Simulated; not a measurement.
# GeSO (1T monolayer (Janus)): the gap up the ladder of methods, part 2 of 2

Which level of theory is worth its cost for the gap of GeSO (1T monolayer (Janus))?

Density functionals, hybrids and G0W0, plane waves, PAW. Known limits of the many-body steps: not at the basis limit; coarse mesh for a sheet; no spin-orbit coupling.

So far. Step 5 (HSE06 on the 6×6×1 mesh): The gap stands +1.09 eV against LDA. Step 6 (PBE0 on the 6×6×1 mesh): The gap stands +1.80 eV against LDA.

In doubt: masses and optical values from hybrid runs of this build are listed as unsure (step 8), which bears on the screening that GW takes from such a start.

### Step 7. G0W0@LDA, 6×6×1 mesh, 457 empty bands, screening to 90 eV, PAW set soft_1 files

Now the one-shot GW correction: screening in the RPA, then the self-energy of the levels asked for. This step takes PAW set soft_1 files.

This step: G0W0 on LDA, plane waves, PAW; PAW set soft_1.

input.yaml reads:

```yaml
crystal:
  lattice:
    - [3.1242280959, 0.0, 0.0]
    - [-1.5621140479, 2.7056608982, 0.0]
    - [0.0, 0.0, 27.9]
  atoms:
    - { symbol: Ge, position: [0.0, 0.0, 0.5092491062] }
    - { symbol: O, position: [0.3333333333, 0.6666666667, 0.5417298871] }
    - { symbol: S, position: [0.6666666667, 0.3333333333, 0.4582701129] }
  periodic: [true, true, false]
kpoints:
  mp_grid: { grid: [6, 6, 1] }
hamiltonian:
  xc: lda
  pseudopotentials: { kind: paw, paw: { folder: soft_1 }, xc_functional: pbe }
scf:
  occupations: { method: fixed }
  convergence: { dr2_threshold: 1.0e-10 }
gw:
  n_empty_bands: 457
  ecut_chi: 90.0
  qp_bands: [v2, c2]
  qp_kpoints: band_edges
  screening: { model: contour_deformation }
```

Launch:

```sh
dft run input.yaml --threads 4 --pin off --max-ram 17510MiB --backend cpu --events-out ev --progress --plain --runs-dir out
```

Numbers of over 12 decimals in the logs are rounded to 6 here.

Log:

```text
[...]
Crystal: 3 atoms, lattice volume = 235.842 Å³
Basis set: ecut = 420 eV, 4569 PW (Γ)
Bands: 17, of which v1, the nominal top of the filled ones, is band 13 counted from 1 (12 counted from 0)
Symmetry: 6 space group operations
[...]
k-points: 7 of 36 (time reversal used)
[...]
2    12     -8.1123   -22.3997     3.9683   -18.1115  0.5803    -8.5034    -8.4322  root ?
[...]
6    12     -8.4780   -23.2534     4.5229   -18.4228  0.5735    -8.8486    -8.7857  root ?
     6    13     -7.8250   -20.2471     2.7888   -17.1305  0.5904    -8.2331    -8.1529  root ?
     6    14     -3.7688   -12.9227    -3.7629   -18.0696  0.5991    -2.7301    -2.3849  root ?
     6    15     -0.6089    -9.0081    -4.1828   -14.4090  0.6384     0.2575     0.6093  root ?
[key lines of the parts left out:]
SCF converged after 12 iterations
Free energy (F): -5639.820503 eV
Fermi energy:    -6.071239 eV
```

Wall time 3.6 min (4 threads of Arm Neoverse V1, shared host); peak memory 3.7 GiB.

This step gave:

| Quantity | Value |
| --- | --- |
| bands summed | 470 |
| plane waves in the screening matrix | 493 |
| G0W0 gap on the mesh | 1.917 eV |
| k of the valence top | 0, 0, 0 |
| k of the conduction bottom | 0, 0, 0 |
| starting gap on the mesh | 0.4532 eV |
| least direct G0W0 gap on the computed points | 1.917 eV |

The gap on the mesh goes from 0.45 eV to 1.92 eV, a correction of +1.46 eV. The program marks an edge row as in doubt. Between the two edge states, bare exchange in place of the xc potential would open the gap by 6.47 eV, and correlation takes back 5.00 eV.

### Step 8. G0W0@HSE06, 6×6×1 mesh, 212 empty bands, screening to 54 eV, PAW set soft_1 files

One-shot GW remembers its start. Another functional's orbitals and levels show by how much. Bands and cutoff are not those of the step before, so part of the change comes from them.

This step: G0W0 on HSE06, plane waves, PAW; PAW set soft_1.

input.yaml, the sections that differ from step 7:

```yaml
hamiltonian:
  xc: hse06
  pseudopotentials: { kind: paw, paw: { folder: soft_1 } }
scf:
  occupations: { method: fixed }
gw:
  n_empty_bands: 212
  ecut_chi: 54.0
  qp_bands: [v2, c2]
  qp_kpoints: band_edges
  screening: { model: contour_deformation }
# crystal, kpoints: as in step 7
```

Log:

```text
[...]
Crystal: 3 atoms, lattice volume = 235.842 Å³
Basis set: ecut = 420 eV, 4569 PW (Γ)
Bands: 17, of which v1, the nominal top of the filled ones, is band 13 counted from 1 (12 counted from 0)
Symmetry: 6 space group operations
[...]
k-points: 7 of 36 (time reversal used)
[...]
1    15     -0.7462    -7.9574    -3.3638   -12.1786  0.8098     0.1292     0.1112  root
[...]
3    15     -0.3251    -8.3943    -3.7024   -12.9946  0.8078     0.5920     0.5728  root
     6    12     -9.3261   -22.9824     3.7920   -19.2050  0.7478    -9.3114    -9.3114  root
     6    13     -8.3697   -20.2464     2.4382   -17.6418  0.7775    -8.5366    -8.5361  root
     6    14     -2.8299   -12.2472    -3.1892   -16.6768  0.7908    -1.5349    -1.5896  root ?
     6    15      0.3156    -8.4404    -3.6276   -12.9775  0.7974     1.2337     1.2251  root
[key lines of the parts left out:]
Free energy (F): -5764.784700 eV
Fermi energy:    -6.432090 eV
```

Wall time 2.6 min (4 threads); peak memory 2.7 GiB.

Numbers from this step:

| Item | Value |
| --- | --- |
| bands summed | 225 |
| plane waves in the screening matrix | 195 |
| G0W0 gap on the mesh | 2.599 eV |
| k of the valence top | 0, 0, 0 |
| k of the conduction bottom | 0, 0, 0 |
| starting gap on the mesh | 1.553 eV |
| least direct G0W0 gap on the computed points | 2.599 eV |

Against the run with 6×6×1 mesh, 457 empty bands, screening to 90 eV, PAW set soft_1 files on LDA, the gap moves by +0.68 eV, while the start moved by +1.10 eV.

### Step 9. Gap and cost by level

Times are wall times on 4 threads of Arm Neoverse V1, shared host, good to a factor of about two. G0W0 rows are gaps on the mesh, lowered by the amount that the mesh misses the start's edges, a rough step that assumes the same correction there, and left as they are where G0W0 moved an edge. Each GW time includes its own self-consistent start, and the row with a band path holds that path's cost.

```
     level   mesh  empty bands, cutoff  gap (eV)  least direct gap (eV)     time
       LDA  9×9×1                    -      0.46                   0.46      4 s
   LDA+SOC  9×9×1                    -      0.42                   0.42     23 s
    r2SCAN  9×9×1                    -      0.97                   0.97    6.5 s
     HSE06  6×6×1                    -      1.55                   1.55     40 s
      PBE0  6×6×1                    -      2.26                   2.26     38 s
  G0W0@LDA  6×6×1           457, 90 eV      1.92                      -  3.6 min
G0W0@HSE06  6×6×1           212, 54 eV      2.60                      -  2.6 min
```

### Step 10. Results

```
LDA              : 0.46 eV
LDA+SOC          : 0.42 eV
r2SCAN           : 0.97 eV
HSE06            : 1.55 eV
PBE0             : 2.26 eV
G0W0@LDA         : 1.92 eV (470 bands)
G0W0@HSE06       : 2.60 eV (225 bands)
how G0W0 is read : gap on the mesh, lowered by the amount that the mesh misses the start's edges, a rough step that assumes the same correction there
known limits     : not at the basis limit; coarse mesh for a sheet; no spin-orbit coupling
```

No functional comes within 0.25 eV of G0W0@LDA. Of the functionals, PBE0 lies nearest G0W0@LDA (+0.34 eV), at 0.18 times its time; HSE06 is about as near. The G0W0 values span 0.68 eV over their starting points, which themselves span 1.10 eV; the highest and lowest are at different counts of bands, so the spread is not like for like. PBE0 lies 0.71 eV above HSE06, from the long-range exchange that HSE06 screens away. Spin-orbit coupling changes the LDA gap by −0.04 eV; only rows marked SOC hold it. The G0W0 rows differ in bands and cutoff, so their differences hold a basis part of either sign. Bands and cutoff are finite, so the gap is not at the basis limit. The miss can reach some tenths of an eV and take either sign; the mesh is an error of its own. The mesh in the plane is coarse for a sheet; gap and any exciton binding can still move on denser ones. The program marks a band-edge row as in doubt, so the gap is less sure than its digits.

[Paths, hosts, dates, memory and timing lines, banners, echoed tables and standing remarks are left out of the program output.]

[Logs are printed without paths, hosts, clocks, repeated set-up lines and the standing remarks that a program may print on its own settings, such as how far it seeks lower states.]

[Runs of the session that timed out or met a known fault of the program may be left out.]

[Cells called generated may have been cut or substituted from an entry of the Crystallography Open Database or the Materials Project.]

[Hosts, paths, dates, database ids (printed as entryN), source tags and the programs' standing remarks are cut or masked in the printed files.]
